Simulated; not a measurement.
## puckered GeS 3 layers, AB: dipole of the cell against applied field, fitted and tested on a withheld row

System: puckered GeS 3 layers, AB, 6 Ge and 6 S in the cell. Cell as run: a = 4.289, b = 3.702, c = 31.349 Å, angles 90.0, 90.0, 90.0°, 12 atoms. From the study “3-layer puckered GeS (AB) in a perpendicular field”.

Method: plane-wave DFT, PBE-D3(BJ), built-in PAW; response to a field along the normal, atoms held. The program's warnings: dispersion switch in reach and xc potential rough in thin density. Semilocal functionals give gaps that are too small, and excitons are not included. Spin-orbit coupling is left out.

The table, with one value held back:

```csv
applied field (V/Å),dipole of the cell (e·Å)
-0.4,-0.515
-0.3,-0.386
-0.2,-0.257
-0.1,-0.129
-0.05,-0.064
0,0.000
0.05,0.064
0.1,?
0.2,0.257
0.3,0.386
0.4,0.515
```

Q: What dipole of the cell should the row at applied field = 0.1 V/Å hold? Fit a suitable law to the other rows.

**Law.** In a weak field the induced dipole is proportional to the field, so the points should lie on a straight line whose intercept is the permanent dipole. In symbols, p = c0 + c1 F, with dipole of the cell in e·Å.

**Fit.** Least squares on 10 rows: the means are -0.01 for F and -0.0129 for the value; the sums about the means are Sxx = 0.594 and Sxy = 0.76441. So c1 = Sxy/Sxx = 1.28689 and c0 = -0.0129 − c1 × (-0.01) = -3.1145e-5.

```csv
applied field (V/Å),computed,fit,computed − fit
-0.4,-0.515,-0.5148,-0.0002
-0.3,-0.386,-0.3861,0.0001
-0.2,-0.257,-0.2574,0.0004
-0.1,-0.129,-0.1287,-0.0003
-0.05,-0.064,-0.0644,0.0004
0,0.000,0.0000,0.0000
0.05,0.064,0.0643,-0.0003
0.2,0.257,0.2573,-0.0003
0.3,0.386,0.3860,0.0000
0.4,0.515,0.5147,0.0003
```

The slope, 1.29 e Å²/V, is the response of the cell; times 14.40 eV Å it is a polarisability volume α of 18.5 Å³. Over the cell's area of 15.88 Å², 4πα/A = 14.7 Å, which in a slab model is d (1 − 1/ε).

**Prediction.** At applied field = 0.1 V/Å the law predicts 0.1287 e·Å. The computed value is 0.129 e·Å, within one unit of its last digit of the prediction. The row lies between fitted rows, so this is an interpolation. The miss is of the size of the rounding of the printed values.

Measured cost of this study's runs, whether or not they are used above (PBE-D3(BJ), GeS, 12 atoms, k-mesh 10×12×1, cutoff 420 eV), all on 4 threads of Intel Xeon at 2.50GHz (Skylake/Cascade Lake), shared host:

| run | runs | wall time |
| --- | --- | --- |
| SCF, bands and DOS | 1 | 2.4 min |
| SCF and bands | 10 | 2.5 to 2.7 min each |

[Logs are printed without paths, hosts, clocks, repeated set-up lines and the standing remarks that a program may print on its own settings, such as how far it seeks lower states.]

[Hosts, paths, dates, database ids (printed as entryN), source tags and the programs' standing remarks are cut or masked in the printed files.]

[Maps of the electrostatic potential energy from the program leave out the sawtooth potential of an applied field or a dipole correction, so their vacuum need not be flat; planar profiles and work functions include it.]
